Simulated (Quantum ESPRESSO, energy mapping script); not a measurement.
## MnH2O2 monolayer: energy mapping under PBE+U (4.6 eV), QE, GBRV

Wanted: the magnetic order of MnH2O2 monolayer, its couplings and an estimate of its ordering temperature, by PBE+U (4.6 eV), QE, GBRV.

Main program and level: Quantum ESPRESSO 7.5; PBE with U = 4.6 eV on Mn d, ortho-atomic projectors; plane waves, U on orthogonalised atomic orbitals unless named otherwise, collinear spin, no spin–orbit coupling.

## Step 1: Starting point

The cell holds 5 atoms: 1 Mn, 2 O and 2 H. Cell: a = 3.250 Å, b = 3.250 Å, c = 18.996 Å, α = 90.0°, β = 90.0°, γ = 120.0°. It derives from MnH2O2. one layer cut from the bulk crystal, unrelaxed, 15 A of vacuum. Vacuum lies along c.

The U corrects the self-interaction that lets semilocal functionals spread d and f electrons too far. Its value here is typed, not computed. These runs use Quantum ESPRESSO.

## Step 2: Probe run

One run in the crystal's own cell, under PBE with U = 3.4 eV on Mn d, ortho-atomic projectors, Quantum ESPRESSO with GBRV potentials, shows which elements keep a moment. Transition or f elements with 0.3 μB or more enter the spin model; moments induced on other atoms do not.

The input, pw.in:

```
&control
  calculation = 'scf'
  prefix = 'pw'
  outdir = './tmp/'
  pseudo_dir = './pseudo/'
  verbosity = 'low'
/
&system
  ibrav = 0
  nat = 5
  ntyp = 3
  ecutwfc = 45
  ecutrho = 360
  nbnd = 25
  occupations = 'smearing'
  smearing = 'fd'
  degauss = 0.00367493
  nspin = 2
  starting_magnetization(1) = 0.3000
/
&electrons
  conv_thr = 1.2e-08
  electron_maxstep = 120
  mixing_beta = 0.3
  mixing_mode = 'plain'
/
ATOMIC_SPECIES
  Mn 54.9380 Mn.upf
  O 15.9990 O.upf
  H 1.0080 H.upf
CELL_PARAMETERS angstrom
  3.25000025 0.00000000 0.00000000
  -1.62500013 2.81458278 0.00000000
  0.00000000 0.00000000 18.99616000
ATOMIC_POSITIONS crystal
  Mn 0.00000000 0.00000000 0.50000000
  O 0.66666667 0.33333333 0.55329900
  O 0.33333333 0.66666667 0.44670100
  H 0.33333333 0.66666667 0.39481700
  H 0.66666667 0.33333333 0.60518300
K_POINTS automatic
  7 7 1 0 0 0
HUBBARD {ortho-atomic}
U Mn-3d 3.4
```

Run with:

```console
$ OMP_NUM_THREADS=1 mpirun -n 4 pw.x -nk 4 -in pw.in > pw.out
```

What it wrote:

```text
Program PWSCF v.7.5 starts
[...]
unit-cell volume          =    1172.6269 (a.u.)^3
     number of atoms/cell      =            5
[...]
number of electrons       =        29.00
     number of Kohn-Sham states=           25
     kinetic-energy cutoff     =      45.0000  Ry
     charge density cutoff     =     360.0000  Ry
     scf convergence threshold =      1.2E-08
[...]
Exchange-correlation=  SLA  PW   PBX  PBC
[...]
Hubbard projectors: ortho-atomic
     Hubbard parameters of DFT+U (Dudarev formulation) in eV:
[...]
atomic species   magnetization
[...]
12 Sym. Ops., with inversion, found
[...]
number of k points=     8  Fermi-Dirac smearing, width (Ry)=  0.0037
[...]
Number of occupied Hubbard levels =    5.0000
     Atomic wfc used for Hubbard projectors are orthogonalized
[...]
iteration #  1     ecut=    45.00 Ry     beta= 0.30
[...]
Number of occupied Hubbard levels =    5.1157
[...]
total energy              =    -278.08399277 Ry
     estimated scf accuracy    <       0.78344563 Ry
     total magnetization       =     5.00 Bohr mag/cell
     absolute magnetization    =     5.00 Bohr mag/cell
     iteration #  2     ecut=    45.00 Ry     beta= 0.30
[...]
total energy              =    -278.19127206 Ry
     estimated scf accuracy    <       0.05657740 Ry
     total magnetization       =     5.00 Bohr mag/cell
     absolute magnetization    =     5.00 Bohr mag/cell
     iteration #  3     ecut=    45.00 Ry     beta= 0.30
[...]
total energy              =    -278.19619929 Ry
     estimated scf accuracy    <       0.02119065 Ry
     total magnetization       =     5.00 Bohr mag/cell
     absolute magnetization    =     5.00 Bohr mag/cell
[...]
total energy              =    -278.19757127 Ry
[...]
iteration # 10     ecut=    45.00 Ry     beta= 0.30
[...]
total energy              =    -278.19757142 Ry
     estimated scf accuracy    <       0.00000007 Ry
     total magnetization       =     5.00 Bohr mag/cell
     absolute magnetization    =     5.00 Bohr mag/cell
     iteration # 11     ecut=    45.00 Ry     beta= 0.30
[...]
Magnetic moment per site  (integrated on atomic sphere of radius R)
     atom   1 (R=0.271)  charge= 12.4206  magn=  4.1951
     atom   2 (R=0.125)  charge=  2.0144  magn=  0.0348
     atom   3 (R=0.125)  charge=  2.0144  magn=  0.0348
     atom   4 (R=0.125)  charge=  0.4048  magn=  0.0049
     atom   5 (R=0.125)  charge=  0.4048  magn=  0.0049
     End of self-consistent calculation
     =================== HUBBARD OCCUPATIONS ===================
     ------------------------ ATOM    1 ------------------------
     Tr[ns(  1)] (up, down, total) =   4.96595  0.25610  5.22206
     Atomic magnetic moment for atom   1 =   4.70985
     SPIN  1
     eigenvalues:
       0.988  0.988  0.995  0.997  0.997
     eigenvectors (columns):
      -0.000 -0.000 -1.000  0.000  0.000
      -0.569  0.145 -0.000 -0.292 -0.755
[...]
occupation matrix ns (before diag.):
[...]
SPIN  2
     eigenvalues:
[...]
eigenvectors (columns):
[...]
occupation matrix ns (before diag.):
[...]
-0.000  0.000 -0.037  0.053  0.000
      -0.000 -0.037 -0.000  0.000  0.053
     Number of occupied Hubbard levels =    5.2221
 ------ SPIN UP ------------
          k = 0.0000 0.0000 0.0000 (  6029 PWs)   bands (ev):
   -80.4612 -49.2595 -49.1875 -49.1875 -20.3304 -19.6881  -9.0822  -6.6500
    -5.7702  -5.7702  -3.1712  -3.1712  -2.8719  -2.7562  -2.7562   0.1899
     0.1899   0.7553   1.2602   2.0251   2.9809   3.5383   5.1043   5.6406
     6.5900
          k = 0.0000 0.1650 0.0000 (  6031 PWs)   bands (ev):
[...]
7.1346
          k = 0.0000 0.3299 0.0000 (  5985 PWs)   bands (ev):
[...]
8.2376
[...]
------ SPIN DOWN ----------
[...]
k = 0.1429 0.5774 0.0000 (  5938 PWs)   bands (ev):
[...]
7.8793
          k = 0.2857 0.4949 0.0000 (  5962 PWs)   bands (ev):
[...]
-4.7866  -4.1939  -4.1142  -3.4640   4.3962   4.4650   4.6335   5.2563
     5.3270   5.8873   6.0154   6.7141   7.3955   7.5757   7.7432   8.3224
     8.4698
     the Fermi energy is     0.5012 ev
!    total energy              =    -278.19757157 Ry
     estimated scf accuracy    <       0.00000001 Ry
     smearing contrib. (-TS)   =      -0.00000665 Ry
     internal energy E=F+TS    =    -278.19756492 Ry
     The total energy is F=E-TS. E is the sum of the following terms:
     one-electron contribution =   -1490.11788811 Ry
     hartree contribution      =     749.53046522 Ry
     xc contribution           =     -42.98241095 Ry
     ewald contribution        =     505.33863847 Ry
     Hubbard energy            =       0.03363047 Ry
     total magnetization       =     5.00 Bohr mag/cell
     absolute magnetization    =     5.00 Bohr mag/cell
     convergence has been achieved in  11 iterations
=------------------------------------------------------------------------------=
   JOB DONE.
=------------------------------------------------------------------------------=
```

Elapsed: 24 s, on 4 MPI ranks of Arm Neoverse V1, shared host; peak memory 0.96 GiB.

Spin moment in the sphere by atom:

| atom | spin moment in the sphere (μB) |
| --- | --- |
| Mn1 | 4.20 |
| O2 | 0.03 |
| O3 | 0.03 |
| H4 | 0.00 |
| H5 | 0.00 |

The run ends ferromagnetic; Mn carries the moments.

## Step 3: Run 1 (parallel; cell A, 10 atoms)

The parallel order is the zero of energy for this cell and mesh.

The potential files are GBRV's for PBE; pw.x takes the functional from them.

The input, pw.in:

```
&control
  calculation = 'scf'
  prefix = 'pw'
  outdir = './tmp/'
  pseudo_dir = './pseudo/'
  verbosity = 'low'
/
&system
  ibrav = 0
  nat = 10
  ntyp = 3
  ecutwfc = 45
  ecutrho = 360
  nbnd = 46
  occupations = 'smearing'
  smearing = 'fd'
  degauss = 0.00367493
  nspin = 2
  starting_magnetization(1) = 0.3000
/
&electrons
  conv_thr = 2.5e-08
  electron_maxstep = 120
  mixing_beta = 0.3
  mixing_mode = 'plain'
/
ATOMIC_SPECIES
  Mn 54.9380 Mn.upf
  O 15.9990 O.upf
  H 1.0080 H.upf
CELL_PARAMETERS angstrom
  3.25000025 0.00000000 0.00000000
  -3.25000025 5.62916556 0.00000000
  0.00000000 0.00000000 18.99616000
ATOMIC_POSITIONS crystal
  Mn 0.00000000 0.00000000 0.50000000
  Mn 0.00000000 0.50000000 0.50000000
  O 0.66666667 0.16666667 0.55329900
  O 0.66666667 0.66666667 0.55329900
  O 0.33333333 0.33333333 0.44670100
  O 0.33333333 0.83333333 0.44670100
  H 0.33333333 0.33333333 0.39481700
  H 0.33333333 0.83333333 0.39481700
  H 0.66666667 0.16666667 0.60518300
  H 0.66666667 0.66666667 0.60518300
K_POINTS automatic
  8 4 1 0 0 0
HUBBARD {ortho-atomic}
U Mn-3d 4.6
```

What it wrote:

```text
[banner, memory and clock lines left out]
Program PWSCF v.7.5 starts
[...]
unit-cell volume          =    2345.2537 (a.u.)^3
     number of atoms/cell      =           10
[...]
number of electrons       =        58.00
     number of Kohn-Sham states=           46
     kinetic-energy cutoff     =      45.0000  Ry
     charge density cutoff     =     360.0000  Ry
     scf convergence threshold =      2.5E-08
[...]
Exchange-correlation=  SLA  PW   PBX  PBC
[...]
Hubbard projectors: ortho-atomic
     Hubbard parameters of DFT+U (Dudarev formulation) in eV:
[...]
atomic species   magnetization
[...]
4 Sym. Ops., with inversion, found
[...]
number of k points=    13  Fermi-Dirac smearing, width (Ry)=  0.0037
[...]
Number of occupied Hubbard levels =   10.0000
     Atomic wfc used for Hubbard projectors are orthogonalized
[...]
iteration #  1     ecut=    45.00 Ry     beta= 0.30
[...]
Number of occupied Hubbard levels =   10.2211
[...]
total energy              =    -556.13062742 Ry
     estimated scf accuracy    <       1.60563846 Ry
     total magnetization       =    10.00 Bohr mag/cell
     absolute magnetization    =    10.00 Bohr mag/cell
     iteration #  2     ecut=    45.00 Ry     beta= 0.30
[...]
total energy              =    -556.36036027 Ry
     estimated scf accuracy    <       0.11499424 Ry
     total magnetization       =    10.00 Bohr mag/cell
     absolute magnetization    =    10.00 Bohr mag/cell
     iteration #  3     ecut=    45.00 Ry     beta= 0.30
[...]
total energy              =    -556.36959823 Ry
     estimated scf accuracy    <       0.04402824 Ry
     total magnetization       =    10.00 Bohr mag/cell
     absolute magnetization    =    10.00 Bohr mag/cell
     iteration #  4     ecut=    45.00 Ry     beta= 0.30
[...]
total energy              =    -556.37199696 Ry
     estimated scf accuracy    <       0.00174424 Ry
     total magnetization       =    10.00 Bohr mag/cell
     absolute magnetization    =    10.00 Bohr mag/cell
     iteration #  5     ecut=    45.00 Ry     beta= 0.30
[...]
total energy              =    -556.37239620 Ry
     estimated scf accuracy    <       0.00014295 Ry
     total magnetization       =    10.00 Bohr mag/cell
     absolute magnetization    =    10.00 Bohr mag/cell
     iteration #  6     ecut=    45.00 Ry     beta= 0.30
[...]
total energy              =    -556.37243396 Ry
     estimated scf accuracy    <       0.00006720 Ry
     total magnetization       =    10.00 Bohr mag/cell
     absolute magnetization    =    10.00 Bohr mag/cell
     iteration #  7     ecut=    45.00 Ry     beta= 0.30
[...]
total energy              =    -556.37245361 Ry
     estimated scf accuracy    <       0.00001205 Ry
     total magnetization       =    10.00 Bohr mag/cell
     absolute magnetization    =    10.00 Bohr mag/cell
     iteration #  8     ecut=    45.00 Ry     beta= 0.30
[...]
total energy              =    -556.37245800 Ry
     estimated scf accuracy    <       0.00000180 Ry
     total magnetization       =    10.00 Bohr mag/cell
     absolute magnetization    =    10.00 Bohr mag/cell
     iteration #  9     ecut=    45.00 Ry     beta= 0.30
[...]
total energy              =    -556.37245878 Ry
     estimated scf accuracy    <       0.00000077 Ry
     total magnetization       =    10.00 Bohr mag/cell
     absolute magnetization    =    10.00 Bohr mag/cell
     iteration # 10     ecut=    45.00 Ry     beta= 0.30
[...]
total energy              =    -556.37245910 Ry
     estimated scf accuracy    <       0.00000004 Ry
     total magnetization       =    10.00 Bohr mag/cell
     absolute magnetization    =    10.00 Bohr mag/cell
     iteration # 11     ecut=    45.00 Ry     beta= 0.30
[...]
Magnetic moment per site  (integrated on atomic sphere of radius R)
     atom   1 (R=0.271)  charge= 12.4170  magn=  4.2172
     atom   2 (R=0.271)  charge= 12.4169  magn=  4.2171
     atom   3 (R=0.125)  charge=  2.0162  magn=  0.0304
     atom   4 (R=0.125)  charge=  2.0149  magn=  0.0304
     atom   5 (R=0.125)  charge=  2.0149  magn=  0.0304
     atom   6 (R=0.125)  charge=  2.0162  magn=  0.0304
     atom   7 (R=0.125)  charge=  0.4050  magn=  0.0045
     atom   8 (R=0.125)  charge=  0.4049  magn=  0.0045
     atom   9 (R=0.125)  charge=  0.4049  magn=  0.0045
     atom  10 (R=0.125)  charge=  0.4050  magn=  0.0045
     End of self-consistent calculation
     =================== HUBBARD OCCUPATIONS ===================
     ------------------------ ATOM    1 ------------------------
     Tr[ns(  1)] (up, down, total) =   4.97117  0.23492  5.20608
     Atomic magnetic moment for atom   1 =   4.73625
     SPIN  1
     eigenvalues:
       0.990  0.990  0.996  0.998  0.998
     eigenvectors (columns):
      -0.000 -0.000 -1.000 -0.000  0.000
      -0.586  0.000  0.000  0.000  0.810
      -0.000 -0.586  0.000 -0.810  0.000
       0.000  0.810 -0.000 -0.586  0.000
       0.810 -0.000 -0.000  0.000  0.586
     occupation matrix ns (before diag.):
       0.996 -0.000 -0.000  0.000  0.000
      -0.000  0.995 -0.000  0.000  0.004
      -0.000 -0.000  0.995  0.004  0.000
       0.000  0.000  0.004  0.993 -0.000
[...]
SPIN  2
     eigenvalues:
[...]
eigenvectors (columns):
[...]
occupation matrix ns (before diag.):
[...]
------------------------ ATOM    2 ------------------------
     Tr[ns(  2)] (up, down, total) =   4.97117  0.23492  5.20608
     Atomic magnetic moment for atom   2 =   4.73625
     SPIN  1
     eigenvalues:
[...]
eigenvectors (columns):
[...]
occupation matrix ns (before diag.):
[...]
SPIN  2
     eigenvalues:
[...]
eigenvectors (columns):
[...]
occupation matrix ns (before diag.):
       0.011 -0.000 -0.000  0.000  0.000
      -0.000  0.063 -0.000  0.000 -0.034
      -0.000 -0.000  0.063 -0.034  0.000
       0.000  0.000 -0.034  0.048 -0.000
       0.000 -0.034  0.000 -0.000  0.048
     Number of occupied Hubbard levels =   10.4122
 ------ SPIN UP ------------
          k = 0.0000 0.0000 0.0000 ( 11979 PWs)   bands (ev):
   -80.5001 -80.4975 -49.2973 -49.2919 -49.2612 -49.2338 -49.2253 -49.2253
   -20.2844 -19.7619 -19.6972 -19.6377  -9.1153  -8.1773  -7.7229  -6.6063
    -6.1178  -6.0987  -6.0987  -5.5989  -4.3458  -3.8686  -3.7964  -3.7964
    -3.7356  -3.4203  -3.3896  -3.0103  -2.7049  -2.7049  -1.6167  -0.2123
    -0.0605  -0.0605   0.7791   1.2880   2.0260   2.9911   3.5622   4.6789
     5.1236   5.1254   5.6491   5.8636   5.8910   6.6068
          k = 0.0000 0.1443 0.0000 ( 11985 PWs)   bands (ev):
   -80.4996 -80.4978 -49.2965 -49.2927 -49.2561 -49.2326 -49.2307 -49.2266
   -20.2123 -19.8465 -19.6821 -19.6435  -8.9788  -8.2763  -7.7569  -7.1120
    -5.9939  -5.8248  -5.6137  -5.4835  -4.4170  -4.1654  -4.1143  -4.0000
    -3.7991  -3.5285  -2.9310  -2.9182  -2.7593  -2.5715  -1.5817  -0.4900
    -0.2436  -0.1430   1.1855   1.6100   2.3431   3.2995   3.4654   3.7059
     3.9309   4.7196   5.5179   5.5223   5.9966   6.3030
          k = 0.0000-0.2887 0.0000 ( 11982 PWs)   bands (ev):
[...]
4.1520   4.1523   4.9246   4.9249   6.4654   6.4656
          k = 0.1250 0.0722 0.0000 ( 11972 PWs)   bands (ev):
[...]
4.6757   5.5223   5.8522   5.9966   6.5310   6.6378
          k = 0.1250 0.2165 0.0000 ( 11981 PWs)   bands (ev):
[...]
4.1452   4.6132   4.9831   5.8250   6.1796   6.6541
          k = 0.2500 0.1443 0.0000 ( 11962 PWs)   bands (ev):
[...]
4.9248   5.5980   6.3575   6.4655   6.9446   7.1451
          k = 0.2500 0.2887 0.0000 ( 11936 PWs)   bands (ev):
[...]
4.9829   4.9833   5.8249   5.8252   7.3065   7.3067
          k = 0.2500 0.0000 0.0000 ( 11977 PWs)   bands (ev):
[...]
5.7084   6.1796   6.6439   6.6541   6.7072   7.7564
          k = 0.3750 0.2165 0.0000 ( 11923 PWs)   bands (ev):
[...]
5.8522   6.3030   6.5310   6.6378   6.9503   7.5803
          k = 0.3750-0.0722 0.0000 ( 11932 PWs)   bands (ev):
[...]
5.8250   6.6440   6.7073   7.3066   7.6125   7.6919
          k =-0.5000-0.2887 0.0000 ( 11900 PWs)   bands (ev):
[...]
k =-0.5000-0.1443 0.0000 ( 11910 PWs)   bands (ev):
[...]
k =-0.5000-0.5774 0.0000 ( 11942 PWs)   bands (ev):
[...]
------ SPIN DOWN ----------
          k = 0.0000 0.0000 0.0000 ( 11979 PWs)   bands (ev):
[...]
k = 0.0000 0.1443 0.0000 ( 11985 PWs)   bands (ev):
[...]
k = 0.0000-0.2887 0.0000 ( 11982 PWs)   bands (ev):
[...]
k = 0.1250 0.0722 0.0000 ( 11972 PWs)   bands (ev):
[...]
k = 0.1250 0.2165 0.0000 ( 11981 PWs)   bands (ev):
[...]
k = 0.2500 0.1443 0.0000 ( 11962 PWs)   bands (ev):
[...]
k = 0.2500 0.2887 0.0000 ( 11936 PWs)   bands (ev):
[...]
k = 0.2500 0.0000 0.0000 ( 11977 PWs)   bands (ev):
[...]
k = 0.3750 0.2165 0.0000 ( 11923 PWs)   bands (ev):
[...]
6.3358   6.6417   6.7809   6.8778   7.1486   7.8380
          k = 0.3750-0.0722 0.0000 ( 11932 PWs)   bands (ev):
[...]
6.4057   6.8654   6.9966   7.6142   7.6790   7.7675
          k =-0.5000-0.2887 0.0000 ( 11900 PWs)   bands (ev):
[...]
6.3725   6.3725   6.7952   6.7963   6.9293   6.9294
          k =-0.5000-0.1443 0.0000 ( 11910 PWs)   bands (ev):
[...]
6.7807   6.7811   6.8776   6.8778   7.1485   7.1487
          k =-0.5000-0.5774 0.0000 ( 11942 PWs)   bands (ev):
   -75.2268 -75.2268 -44.1551 -44.1550 -44.1052 -44.1052 -44.0856 -44.0856
   -19.6036 -19.6036 -19.4570 -19.4570  -7.6397  -7.6397  -7.1381  -7.1381
    -4.6545  -4.6545  -4.1041  -4.1041  -3.9257  -3.9257  -3.3314  -3.3314
     4.2759   4.2760   4.2970   4.2970   4.9104   4.9104   5.1693   5.1693
     5.5338   5.5341   5.7458   5.7459   6.0924   6.0926   6.2468   6.2468
     6.6000   6.6004   7.4251   7.4256   8.2221   8.2222
     the Fermi energy is     0.3910 ev
!    total energy              =    -556.37245934 Ry
     estimated scf accuracy    <          5.3E-09 Ry
     smearing contrib. (-TS)   =      -0.00000098 Ry
     internal energy E=F+TS    =    -556.37245836 Ry
     The total energy is F=E-TS. E is the sum of the following terms:
     one-electron contribution =   -2980.25724915 Ry
     hartree contribution      =    1499.10990207 Ry
     xc contribution           =     -85.98556222 Ry
     ewald contribution        =    1010.67727693 Ry
     Hubbard energy            =       0.08317401 Ry
     total magnetization       =    10.00 Bohr mag/cell
     absolute magnetization    =    10.00 Bohr mag/cell
     convergence has been achieved in  11 iterations
```

Run time: 2.1 min. Hardware: 4 MPI ranks; peak memory 2 GiB.

Spin moment in the sphere by atom:

| atom | spin moment in the sphere (μB) |
| --- | --- |
| Mn1 | 4.22 |
| Mn2 | 4.22 |
| O3 | 0.03 |
| O4 | 0.03 |
| O5 | 0.03 |
| O6 | 0.03 |
| H7 | 0.00 |
| H8 | 0.00 |
| H9 | 0.00 |
| H10 | 0.00 |

The run ends ferromagnetic.

(Part 1 of 2 ends here.)

[Logs and program files are shortened in this print: banners, set-up blocks, solver, clock and traceback lines can be left out without a mark of their own.]

[Logs are printed without paths, hosts, clocks, repeated set-up lines and the standing remarks that a program may print on its own settings, such as how far it seeks lower states.]

[Hosts, paths, dates, database ids (printed as entryN), source tags and the programs' standing remarks are cut or masked in the printed files.]

[Where a cell is said to come from a database of computed structures, the database is the Materials Project.]
